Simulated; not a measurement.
# Simulated STM of Ag(110)-(1x3)-O, hollow site

Wanted: filled- and empty-state images of Ag(110)-(1x3)-O, hollow site.

Program: an electronic-structure code. Level of theory: plane-wave DFT, PBEsol, built-in PAW, in the first sound run; inputs show where later runs differ. Results are calculated unless marked as measured.

## Step 1: Set-up

The cell holds 16 atoms: 15 Ag and 1 O. Cell: a = 12.270 Å, b = 2.892 Å, c = 23.284 Å, α = 90.0°, β = 90.0°, γ = 90.0°. Vacuum lies along c.

Structure file:

```cif
data_structure
_symmetry_space_group_name_H-M 'P 1'
_symmetry_Int_Tables_number 1
_cell_length_a 12.2700
_cell_length_b 2.8921
_cell_length_c 23.2841
_cell_angle_alpha 90.000
_cell_angle_beta 90.000
_cell_angle_gamma 90.000
_cell_volume 826.25
loop_
_atom_site_label
_atom_site_type_symbol
_atom_site_fract_x
_atom_site_fract_y
_atom_site_fract_z
_atom_site_occupancy
Ag1 Ag 0.00000 0.00000 0.36506 1
Ag2 Ag 0.33333 0.00000 0.36506 1
Ag3 Ag 0.66667 0.00000 0.36506 1
Ag4 Ag 0.16667 0.50000 0.42716 1
Ag5 Ag 0.50000 0.50000 0.42716 1
Ag6 Ag 0.83333 0.50000 0.42716 1
Ag7 Ag 0.00000 0.00000 0.48926 1
Ag8 Ag 0.33333 0.00000 0.48926 1
Ag9 Ag 0.66667 0.00000 0.48926 1
Ag10 Ag 0.16667 0.50000 0.55137 1
Ag11 Ag 0.50000 0.50000 0.55137 1
Ag12 Ag 0.83333 0.50000 0.55137 1
Ag13 Ag 0.00000 0.00000 0.61347 1
Ag14 Ag 0.33333 0.00000 0.61347 1
Ag15 Ag 0.66667 0.00000 0.61347 1
O16 O 0.16667 0.50000 0.63494 1
```

## Step 2: Relaxing the slab

The structure is relaxed first, because levels and dipoles at a surface follow the positions of the outer atoms.

input.yaml

```yaml
crystal:
  lattice:
    - [12.27, 0.0, 0.0]
    - [0.0, 2.8920667351, 0.0]
    - [0.0, 0.0, 23.2841334701]
  atoms:
    - { symbol: Ag, position: [0.0, 0.0, 0.3650554577] }
    - { symbol: Ag, position: [0.33333333, 0.0, 0.3650554577] }
    - { symbol: Ag, position: [0.66666667, 0.0, 0.3650554577] }
    - { symbol: Ag, position: [0.16666667, 0.5, 0.4271592662] }
    - { symbol: Ag, position: [0.5, 0.5, 0.4271592662] }
    - { symbol: Ag, position: [0.83333333, 0.5, 0.4271592662] }
    - { symbol: Ag, position: [0.0, 0.0, 0.4892630748] }
    - { symbol: Ag, position: [0.33333333, 0.0, 0.4892630748] }
    - { symbol: Ag, position: [0.66666667, 0.0, 0.4892630748] }
    - { symbol: Ag, position: [0.16666667, 0.5, 0.5513668833] }
    - { symbol: Ag, position: [0.5, 0.5, 0.5513668833] }
    - { symbol: Ag, position: [0.83333333, 0.5, 0.5513668833] }
    - { symbol: Ag, position: [0.0, 0.0, 0.6134706919] }
    - { symbol: Ag, position: [0.33333333, 0.0, 0.6134706919] }
    - { symbol: Ag, position: [0.66666667, 0.0, 0.6134706919] }
    - { symbol: O, position: [0.1666666667, 0.5, 0.6349445423] }
kpoints:
  mp_grid: { grid: [3, 10, 1] }
hamiltonian:
  xc: pbesol
scf:
  occupations: { method: fermi_dirac, width: 0.1 }
  convergence: { dr2_threshold: 1.0e-08 }
efield:
  axis: 3
  dipole_correction: true
  ramp_position: 0.97
  ramp_width: 0.06
relax:
  f_tol: 0.015
  max_steps: 90
  constraints: [{ sites: [0, 1, 2, 3, 4, 5] }]
output:
  write_potential: true
  write_density: true
  volumetric_format: npy
```

Started as:

```console
> dft run input.yaml --threads 4 --pin off --max-ram 12288MiB --backend cpu --events-out ev --progress --plain --runs-dir out
```

Numbers of over 12 decimals in the logs are rounded to 6 here.

What it wrote:

```text
Engine: dft, aarch64-unknown-linux-gnu
Pseudopotentials: kind: paw
Pseudopotential: Ag, paw, valence charge 19, recommended cutoff 420 eV (normal), Ag.paw
Pseudopotential: O, paw, valence charge 6, recommended cutoff 420 eV (normal), O.paw
Functional definition: PBEsol
  exchange = pbesol_x
  correlation = pbesol_c
Crystal: 16 atoms, lattice volume = 826.253 Å³
Basis set: ecut = 420 eV, 16097 PW (Γ), exchange–correlation on 180×40×320 points (8 copies of the dense FFT grid, shifted against one another)
Bands: 175, of which v1, the nominal top of the filled ones, is band 146 counted from 1 (145 counted from 0)
Symmetry: 4 space group operations
Space group: Pmm2 (ITA 25), of the structure as read, at distance tolerance 9.4e-5 Å
k-points: 12 of 30
Non-local potential: Ag, projectors of the file, l = 0: 3, l = 1: 2, l = 2: 2, l = 3: 1
Non-local potential: O, projectors of the file, l = 0: 2, l = 1: 2, l = 2: 1
PAW form: soft (Blöchl's): semilocal exchange-correlation on the pseudo side does not see the compensation charge
PAW frozen core: Ag, regenerated for the run's functional, and the local potential with it (the file was generated under x = pbe(κ = 0.804, μ = 0.219515), c = pbe(β = 0.066725))
PAW frozen core: O, regenerated for the run's functional, and the local potential with it (the file was generated under x = pbe(κ = 0.804, μ = 0.219515), c = pbe(β = 0.066725))
PAW one-centre angular grid: Ag, 590 points (default); XC on 64 Gauss nodes
PAW one-centre angular grid: O, 110 points (default); XC on 64 Gauss nodes
Initial density: superposition of atomic densities (neutral atoms: chi_scale 0, normalization atom), corrected by the library's trained network
Initial wavefunctions: pseudopotential atomic-orbital guess
Functional: x = pbesol(κ = 0.804, μ = 0.123457), c = pbesol(β = 0.046)
SCF iter   1: F=—  HF=-113386.554474 eV  |F-HF|=—  |Δ(HF+E_count)|=         —  Δρ=8.00e-3  dr2=8.89e-1  ethr=1.77e-3  p=-0.144 e·Å  D=-3.15e-2 V/Å  ΔV_dip=0.73 eV  dr2_dipole=1.14e-1  V_vac-E_F(+/−)=4.95/4.21 eV  ⟨swp⟩=7.2  Hψ=8470  notcnv=0  defer=116
efield: sawtooth ramp at fractional position 0.9700 (set: `efield.ramp_position`, or a place that a band, a saddle search or an elastic batch's reference lends), width 0.0600; the density the first Hamiltonian is built on has a dipole p = -0.144 e·Å; the dipole correction subtracts the counter field D = -3.15e-2 V/Å, which shifts the + side's vacuum level by +0.73 eV against the − side's; the planar-averaged density in the ramp window peaks in size at 5.9e-6 e/Å³
preconditioner: auto → LDOS  [metal: Δε(μ)=0.100 eV  Ē_g=8.815 eV  σ=0.100 eV  W_gap=0.23  n_scr=142 (ndim 8)  ℏωp=16.9 eV  f_vac=0.626  D(μ)=6.61/eV (n_scr^D=36)  β→1.0]
SCF iter   2: F=—  HF=-113386.575541 eV  |F-HF|=—  |Δ(HF+E_count)|=   2.11e-2  Δρ=7.42e-3  dr2=3.58e-1  ethr=3.05e-4  p=-0.129 e·Å  D=-2.82e-2 V/Å  ΔV_dip=0.66 eV  dr2_dipole=7.09e-4  V_vac-E_F(+/−)=5.06/4.40 eV  ⟨swp⟩=2.8  Hψ=4049  notcnv=0  defer=179
SCF iter   3: F=—  HF=-113386.480852 eV  |F-HF|=—  |Δ(HF+E_count)|=   9.47e-2  Δρ=1.48e-3  dr2=2.21e-2  ethr=1.23e-4  p=-0.129 e·Å  D=-2.83e-2 V/Å  ΔV_dip=0.66 eV  dr2_dipole=2.14e-3  V_vac-E_F(+/−)=5.02/4.36 eV  ⟨swp⟩=2.0  Hψ=3097  notcnv=0  defer=179
SCF iter   4: F=—  HF=-113386.484656 eV  |F-HF|=—  |Δ(HF+E_count)|=   3.80e-3  Δρ=4.96e-4  dr2=2.48e-3  ethr=7.61e-6  p=-0.126 e·Å  D=-2.75e-2 V/Å  ΔV_dip=0.64 eV  dr2_dipole=1.35e-4  V_vac-E_F(+/−)=5.01/4.37 eV  ⟨swp⟩=2.0  Hψ=2994  notcnv=0  defer=179
SCF iter   5: F=—  HF=-113386.485502 eV  |F-HF|=—  |Δ(HF+E_count)|=   8.46e-4  Δρ=1.33e-4  dr2=1.23e-4  ethr=8.53e-7  p=-0.126 e·Å  D=-2.75e-2 V/Å  ΔV_dip=0.64 eV  dr2_dipole=1.29e-6  V_vac-E_F(+/−)=5.01/4.37 eV  ⟨swp⟩=2.1  Hψ=3351  notcnv=0  defer=179
SCF iter   6: F=—  HF=-113386.485916 eV  |F-HF|=—  |Δ(HF+E_count)|=   4.15e-4  Δρ=3.72e-5  dr2=1.44e-5  ethr=4.24e-8  p=-0.125 e·Å  D=-2.75e-2 V/Å  ΔV_dip=0.64 eV  dr2_dipole=7.80e-7  V_vac-E_F(+/−)=5.01/4.37 eV  ⟨swp⟩=2.6  Hψ=3028  notcnv=0  defer=179
SCF iter   7: F=—  HF=-113386.486067 eV  |F-HF|=—  |Δ(HF+E_count)|=   1.50e-4  Δρ=1.34e-5  dr2=1.65e-6  ethr=4.93e-9  p=-0.125 e·Å  D=-2.75e-2 V/Å  ΔV_dip=0.64 eV  dr2_dipole=6.85e-8  V_vac-E_F(+/−)=5.01/4.37 eV  ⟨swp⟩=2.2  Hψ=3180  notcnv=0  defer=171
SCF iter   8: F=—  HF=-113386.486069 eV  |F-HF|=—  |Δ(HF+E_count)|=   2.78e-6  Δρ=4.78e-6  dr2=2.51e-7  ethr=5.66e-10  p=-0.125 e·Å  D=-2.75e-2 V/Å  ΔV_dip=0.64 eV  dr2_dipole=8.14e-9  V_vac-E_F(+/−)=5.01/4.37 eV  ⟨swp⟩=2.1  Hψ=2941  notcnv=0  defer=171
SCF iter   9: F=—  HF=-113386.486070 eV  |F-HF|=—  |Δ(HF+E_count)|=   1.17e-6  Δρ=1.49e-6  dr2=2.26e-8  ethr=8.61e-11  p=-0.125 e·Å  D=-2.75e-2 V/Å  ΔV_dip=0.64 eV  dr2_dipole=5.28e-10  V_vac-E_F(+/−)=5.01/4.37 eV  ⟨swp⟩=2.0  Hψ=2967  notcnv=0  defer=171
SCF iter  10: F=-113386.486071 eV  HF=-113386.486071 eV  |F-HF|=4.31e-8  |Δ(HF+E_count)|=   7.91e-8  Δρ=3.54e-7  dr2=1.04e-9  ethr=3.44e-12  p=-0.125 e·Å  D=-2.75e-2 V/Å  ΔV_dip=0.64 eV  dr2_dipole=5.72e-12  V_vac-E_F(+/−)=5.01/4.37 eV  ⟨swp⟩=8.2  Hψ=12219  notcnv=0
SCF 1 converged in 10 iterations: F = -113386.486071 eV  dr2 = 1.04e-9
  greatest PAW one-centre occupation: 1.001 electrons in one spin orbital (limit 2), on the Ag atom at site 9 (counted from 0), in its partial waves of l = 0
relax step   1: F+E_penalty+E_count = -113386.48607057 eV  Δ(F+E_penalty+E_count) = +0.000e0 eV  max|allowed force component| = 2.333e0 eV/Å  Δτ_max = 0.0000 Å  (10 SCF iters, accepted)
Initial density: handed on by an earlier stage of this run
Initial wavefunctions: those handed on with the density
iter 1 solved again at ethr=1.24e-4 eV; its pass at ethr=3.10e-3 eV (dr2=3.62e-1 eV) is discarded
SCF iter   1: F=—  HF=-113386.912735 eV  |F-HF|=—  |Δ(HF+E_count)|=         —  Δρ=6.29e-3  dr2=3.72e-1  ethr=1.24e-4  p=-0.125 e·Å  D=-2.75e-2 V/Å  ΔV_dip=0.64 eV  dr2_dipole=1.59e-2  V_vac-E_F(+/−)=5.02/4.38 eV  ⟨swp⟩=1.8  Hψ=7923  notcnv=0  defer=186
efield: sawtooth ramp at fractional position 0.9700 (set: `efield.ramp_position`, or a place that a band, a saddle search or an elastic batch's reference lends), width 0.0600; the density the first Hamiltonian is built on has a dipole p = -0.125 e·Å; the dipole correction subtracts the counter field D = -2.75e-2 V/Å, which shifts the + side's vacuum level by +0.64 eV against the − side's; the planar-averaged density in the ramp window peaks in size at 4.1e-7 e/Å³
preconditioner: auto → LDOS  [metal: Δε(μ)=0.030 eV  Ē_g=8.963 eV  σ=0.100 eV  W_gap=0.07  n_scr=142 (ndim 8)  ℏωp=16.9 eV  f_vac=0.630  D(μ)=6.06/eV (n_scr^D=28)  β→1.0]
[...]
relax step   4: F+E_penalty+E_count = -113386.99263684 eV  Δ(F+E_penalty+E_count) = -6.657e-3 eV  max|allowed force component| = 1.963e-1 eV/Å  Δτ_max = 0.0648 Å  (8 SCF iters, accepted)
SCF iter   1: F=—  HF=-113386.997243 eV  |F-HF|=—  |Δ(HF+E_count)|=         —  Δρ=8.41e-4  dr2=3.82e-3  ethr=9.62e-6  p=-0.140 e·Å  D=-3.07e-2 V/Å  ΔV_dip=0.71 eV  dr2_dipole=2.56e-5  V_vac-E_F(+/−)=5.08/4.36 eV  ⟨swp⟩=3.0  Hψ=3729  notcnv=0  defer=199
efield: sawtooth ramp at fractional position 0.9700 (set: `efield.ramp_position`, or a place that a band, a saddle search or an elastic batch's reference lends), width 0.0600; the density the first Hamiltonian is built on has a dipole p = -0.140 e·Å; the dipole correction subtracts the counter field D = -3.07e-2 V/Å, which shifts the + side's vacuum level by +0.71 eV against the − side's; the planar-averaged density in the ramp window peaks in size at 3.7e-7 e/Å³
preconditioner: auto → LDOS  [metal: Δε(μ)=0.009 eV  Ē_g=8.945 eV  σ=0.100 eV  W_gap=0.02  n_scr=142 (ndim 8)  ℏωp=16.9 eV  f_vac=0.629  D(μ)=6.34/eV (n_scr^D=32)  β→1.0]
SCF iter   2: F=—  HF=-113386.996188 eV  |F-HF|=—  |Δ(HF+E_count)|=   1.06e-3  Δρ=2.74e-4  dr2=5.95e-4  ethr=1.31e-6  p=-0.131 e·Å  D=-2.88e-2 V/Å  ΔV_dip=0.67 eV  dr2_dipole=1.88e-5  V_vac-E_F(+/−)=5.03/4.36 eV  ⟨swp⟩=2.8  Hψ=3495  notcnv=0  defer=199
SCF iter   3: F=—  HF=-113386.996321 eV  |F-HF|=—  |Δ(HF+E_count)|=   1.34e-4  Δρ=1.37e-4  dr2=1.41e-4  ethr=2.04e-7  p=-0.134 e·Å  D=-2.94e-2 V/Å  ΔV_dip=0.68 eV  dr2_dipole=2.01e-7  V_vac-E_F(+/−)=5.05/4.36 eV  ⟨swp⟩=2.4  Hψ=3520  notcnv=0  defer=199
SCF iter   4: F=—  HF=-113386.996321 eV  |F-HF|=—  |Δ(HF+E_count)|=   2.25e-7  Δρ=4.33e-5  dr2=1.49e-5  ethr=4.84e-8  p=-0.133 e·Å  D=-2.92e-2 V/Å  ΔV_dip=0.68 eV  dr2_dipole=1.82e-8  V_vac-E_F(+/−)=5.04/4.36 eV  ⟨swp⟩=2.0  Hψ=3009  notcnv=0  defer=199
SCF iter   5: F=—  HF=-113386.996465 eV  |F-HF|=—  |Δ(HF+E_count)|=   1.43e-4  Δρ=1.74e-5  dr2=2.50e-6  ethr=5.12e-9  p=-0.133 e·Å  D=-2.92e-2 V/Å  ΔV_dip=0.68 eV  dr2_dipole=8.06e-10  V_vac-E_F(+/−)=5.04/4.36 eV  ⟨swp⟩=2.0  Hψ=3027  notcnv=0  defer=199
SCF iter   6: F=—  HF=-113386.996467 eV  |F-HF|=—  |Δ(HF+E_count)|=   2.10e-6  Δρ=4.39e-6  dr2=1.30e-7  ethr=8.59e-10  p=-0.133 e·Å  D=-2.92e-2 V/Å  ΔV_dip=0.68 eV  dr2_dipole=6.00e-10  V_vac-E_F(+/−)=5.04/4.36 eV  ⟨swp⟩=2.0  Hψ=3145  notcnv=0  defer=199
SCF iter   7: F=—  HF=-113386.996467 eV  |F-HF|=—  |Δ(HF+E_count)|=   4.25e-7  Δρ=1.31e-6  dr2=1.24e-8  ethr=4.47e-11  p=-0.133 e·Å  D=-2.92e-2 V/Å  ΔV_dip=0.68 eV  dr2_dipole=1.54e-10  V_vac-E_F(+/−)=5.04/4.36 eV  ⟨swp⟩=2.5  Hψ=3388  notcnv=0  defer=199
SCF iter   8: F=-113386.996467 eV  HF=-113386.996467 eV  |F-HF|=1.22e-8  |Δ(HF+E_count)|=   9.27e-8  Δρ=3.49e-7  dr2=1.04e-9  ethr=3.44e-12  p=-0.133 e·Å  D=-2.92e-2 V/Å  ΔV_dip=0.68 eV  dr2_dipole=2.82e-11  V_vac-E_F(+/−)=5.04/4.36 eV  ⟨swp⟩=8.2  Hψ=12168  notcnv=0
SCF 5 converged in 8 iterations: F = -113386.996467 eV  dr2 = 1.04e-9
relax step   5: F+E_penalty+E_count = -113386.99646733 eV  Δ(F+E_penalty+E_count) = -3.830e-3 eV  max|allowed force component| = 9.906e-3 eV/Å  Δτ_max = 0.0238 Å  (8 SCF iters, accepted)
NSCF: frozen V_eff on 12 k-points
the band table was solved once a step of the walk had ended and its energy, with any forces and stress, was formed, with the checks that follow a solve (10412 applications of the Hamiltonian). They found nothing against the state; the energy, forces and stress were not computed again (output.eigenvalues in the input reference)
WARN: The output density's exchange-correlation potential varies sharply where the density is thin. Do not read a vacuum level from v_tot or v_xc, or from such a field of the output density. On a cell that repeats whose density bears no net charge and no dipole along the vacuum's axis use v_es (v_loc + v_h of the components); under efield.dipole_correction with no amplitude use v_es + v_field, which holds any externa [...]
SCF converged after 8 iterations
Free energy (F): -113386.996467 eV
Harris-Foulkes:  -113386.996467 eV  (|F-HF|=1.22e-8)
Internal energy: -113386.796845 eV  (E = F + TS)
E sigma→0 (E₀):  -113386.896656 eV
Entropy (-TS):   -0.199622 eV (-12.476 meV/atom)
Fermi energy:    2.146812 eV
Dipole field:    D = -0.029195 V/Å  (p = -0.133307 e·Å, saw-weighted, corrected)
Work function:   Φ+ = 5.0420 eV   Φ− = 4.3623 eV
Levels:          The Fermi level and band energies are counted from a zero that moves with the ramp; work functions are not
--- Per-component energies (eV) ---
  E_band       = -7781.339734
  E_kinetic    = 8075.467177
  E_local      = -432467.250947  (includes V_loc(G=0)·N_el)
  E_nonlocal   = 1295.341214
  E_hartree    = 212561.863476
  E_xc         = -2815.224296
  E_vxc        = -3591.440581  (∫ρ·V_xc dr)
  E_paw        = -57677.440090  (= ΣΔE_a)
  E_vpaw       = -6215.555858  (= ΣTr[D̂ρ^β])
  E_aug_tail   = 0.006778  (compensation charges beyond the density's cutoff)
  E_efield     = 0.001946  (sawtooth field / dipole correction)
  E_vefield    = -1.638257  (∫n·V_field dr)
  E_ewald      = 157635.561524
  E_core_change = 4.876374  (= ΣΔE_core)
  E_smearing   = -0.199622  (= −TS)
  E_closure    = 0.000000  (closes the sum)
  Σ components = -113386.996467   (vs F -113386.996467, Δ=0.00e0)
--- Forces (eV/Å), atoms counted from 1 ---
  atom   1  Ag     0.00073851     0.00000000     0.36168176
  atom   2  Ag    -0.00073851     0.00000000     0.36168176
  atom   3  Ag     0.00000000     0.00000000     0.46141005
  atom   4  Ag     0.00000000     0.00000000    -0.70071116
  atom   5  Ag     0.13425459     0.00000000    -0.23781382
  atom   6  Ag    -0.13425459     0.00000000    -0.23781382
  atom   7  Ag    -0.00732641     0.00000000    -0.00252027
  atom   8  Ag     0.00732641     0.00000000    -0.00252027
  atom   9  Ag     0.00000000     0.00000000     0.00094611
  atom  10  Ag     0.00000000     0.00000000    -0.00990641
  atom  11  Ag    -0.00033559     0.00000000    -0.00323504
  atom  12  Ag     0.00033559     0.00000000    -0.00323504
  atom  13  Ag    -0.00224102     0.00000000     0.00231822
  atom  14  Ag     0.00224102     0.00000000     0.00231822
  atom  15  Ag     0.00000000     0.00000000    -0.00122339
  atom  16  O      0.00000000     0.00000000     0.00860958
  max |Σ_I F_I| component: 1.35e-5 eV/Å
--- Band table (eV; the first three rows and the last of 12) ---
  k-point 0: bands = [... 142 lower, -0.1322, 0.8782, 0.9473, 1.0374, 1.3046, 1.7205, 2.1648, 2.1712, ... 25 higher]
  k-point 1: bands = [... 142 lower, 0.3140, 1.0568, 1.2047, 1.2678, 1.6485, 1.8461, 2.0604, 2.4758, ... 25 higher]
  k-point 2: bands = [... 142 lower, 1.0415, 1.2244, 1.3522, 1.8461, 2.0660, 2.4199, 2.8364, 3.1875, ... 25 higher]
  k-point 11: bands = [... 142 lower, 2.3586, 2.9468, 2.9942, 3.2176, 3.6307, 3.8059, 4.0992, 4.7603, ... 25 higher]
--- Relaxed structure (5 steps of the walk, 5 accepted, 0 SCFs on fresh bases) ---
  F+E_penalty+E_count = -113386.99646733 eV   max|allowed force component| = 9.906e-3 eV/Å
  atoms:
    - { symbol: Ag, position: [1.666666665789407e-9, 0.0, 0.3650554577] }
    - { symbol: Ag, position: [0.333333, 0.0, 0.3650554577] }
    - { symbol: Ag, position: [0.666667, 0.0, 0.3650554577] }
    - { symbol: Ag, position: [0.166667, 0.5, 0.4271592662] }
    - { symbol: Ag, position: [0.500000, 0.5, 0.4271592662] }
    - { symbol: Ag, position: [0.833333, 0.5, 0.4271592662] }
    - { symbol: Ag, position: [-0.00492494, 0.0, 0.488046] }
    - { symbol: Ag, position: [0.338258, 0.0, 0.488046] }
    - { symbol: Ag, position: [0.666667, 0.0, 0.488456] }
    - { symbol: Ag, position: [0.166667, 0.5, 0.540571] }
    - { symbol: Ag, position: [0.488955, 0.5, 0.558093] }
    - { symbol: Ag, position: [0.844378, 0.5, 0.558093] }
    - { symbol: Ag, position: [0.022191, 0.0, 0.613591] }
    - { symbol: Ag, position: [0.311142, 0.0, 0.613591] }
    - { symbol: Ag, position: [0.666667, 0.0, 0.605322] }
    - { symbol: O, position: [0.166667, 0.5, 0.634268] }
```

The job ended after 5.2 min (4 threads of Arm Neoverse V1, shared host; peak memory 3.2 GiB).

This run has no spin polarisation although its electron count is odd.

Relaxation path:

```
step  energy less that of the first step (eV)  largest force component (eV/Å)
   1                                   0.0000                          2.3329
   2                                  -0.3613                          1.1173
   3                                  -0.4999                          0.2678
   4                                  -0.5066                          0.1963
   5                                  -0.5104                          0.0099
```

Forces are held to the 4 operations that the run works with; a distortion that breaks them can't arise in this run.

The atoms that moved most (Å):

```
atom      dx     dy      dz  length
Ag13   0.272  0.000   0.003   0.272
Ag14  -0.272  0.000   0.003   0.272
Ag10   0.000  0.000  -0.251   0.251
Ag12   0.136  0.000   0.157   0.207
Ag11  -0.136  0.000   0.157   0.207
Ag15   0.000  0.000  -0.190   0.190
 Ag8   0.060  0.000  -0.028   0.067
 Ag7  -0.060  0.000  -0.028   0.067
```

Final coordinates:

```cif
data_structure
_symmetry_space_group_name_H-M 'P 1'
_symmetry_Int_Tables_number 1
_cell_length_a 12.2700
_cell_length_b 2.8921
_cell_length_c 23.2841
_cell_angle_alpha 90.000
_cell_angle_beta 90.000
_cell_angle_gamma 90.000
_cell_volume 826.25
loop_
_atom_site_label
_atom_site_type_symbol
_atom_site_fract_x
_atom_site_fract_y
_atom_site_fract_z
_atom_site_occupancy
Ag1 Ag 0.00000 0.00000 0.36506 1
Ag2 Ag 0.33333 0.00000 0.36506 1
Ag3 Ag 0.66667 0.00000 0.36506 1
Ag4 Ag 0.16667 0.50000 0.42716 1
Ag5 Ag 0.50000 0.50000 0.42716 1
Ag6 Ag 0.83333 0.50000 0.42716 1
Ag7 Ag 0.99508 0.00000 0.48805 1
Ag8 Ag 0.33826 0.00000 0.48805 1
Ag9 Ag 0.66667 0.00000 0.48846 1
Ag10 Ag 0.16667 0.50000 0.54057 1
Ag11 Ag 0.48896 0.50000 0.55809 1
Ag12 Ag 0.84438 0.50000 0.55809 1
Ag13 Ag 0.02219 0.00000 0.61359 1
Ag14 Ag 0.31114 0.00000 0.61359 1
Ag15 Ag 0.66667 0.00000 0.60532 1
O16 O 0.16667 0.50000 0.63427 1
```

Numbers from this step:

```
energy at zero smearing        : -113386.8967 eV
work function, upper face      : 5.042 eV
work function, lower face      : 4.362 eV
dipole along the normal        : -0.1333 e·Å
step between the vacuum levels : 0.6797 eV
```

The relaxation took 5 steps and lowered the energy by 0.51 eV; the largest force on the free atoms ends at 0.0099 eV/Å.

The work function of the upper face is 5.04 eV.

[end of part 1 of 3]

[Logs are printed without paths, hosts, clocks, repeated set-up lines and the standing remarks that a program may print on its own settings, such as how far it seeks lower states.]

[Hosts, paths, dates, database ids (printed as entryN), source tags and the programs' standing remarks are cut or masked in the printed files.]
